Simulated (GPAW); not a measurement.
Computed results, one entry a study.

```xyz
3
Lattice="3.613 0.000 0.000 -1.806 3.129 0.000 0.000 0.000 13.900" Properties=species:S:1:pos:R:3 subject="SnS2 (1T monolayer): one start, several treatments of the self-energy" method="DFT, LDA, plane waves, PAW (and 3 further levels or steps)" program="GPAW 26.7.0" settings_of_one_run="cutoff 450 eV, GPAW PAW setups 1.2.1 data release, 9×9×1 k-mesh, nbands 265" cost="4 runs, 9 min in all on 8 MPI ranks of Arm Neoverse V2, shared host (the runs of this entry)" notes="The structure was relaxed with LDA. Limits: no spin-orbit coupling. Bands and cutoff are finite, so the gap is not at the basis limit. The miss can reach some tenths of an eV and take either sign; the mesh is an error of its own." one_shot_hse06="2.549 eV" g0w0_extrapolated_in_the_cutoff="3.212 eV" one_shot_pbe0="3.233 eV" known_limits="not at the basis limit; no spin-orbit coupling"
Sn    0.000    0.000    6.950
S     0.000    2.086    8.415
S     1.806    1.043    5.485
```

[Paths, hosts, dates, memory and timing lines, banners, echoed tables and standing remarks are left out of the program output.]

[Logs are printed without paths, hosts, clocks, repeated set-up lines and the standing remarks that a program may print on its own settings, such as how far it seeks lower states.]

[Runs of the session that timed out or met a known fault of the program may be left out.]

[Hosts, paths, dates, database ids (printed as entryN), source tags and the programs' standing remarks are cut or masked in the printed files.]
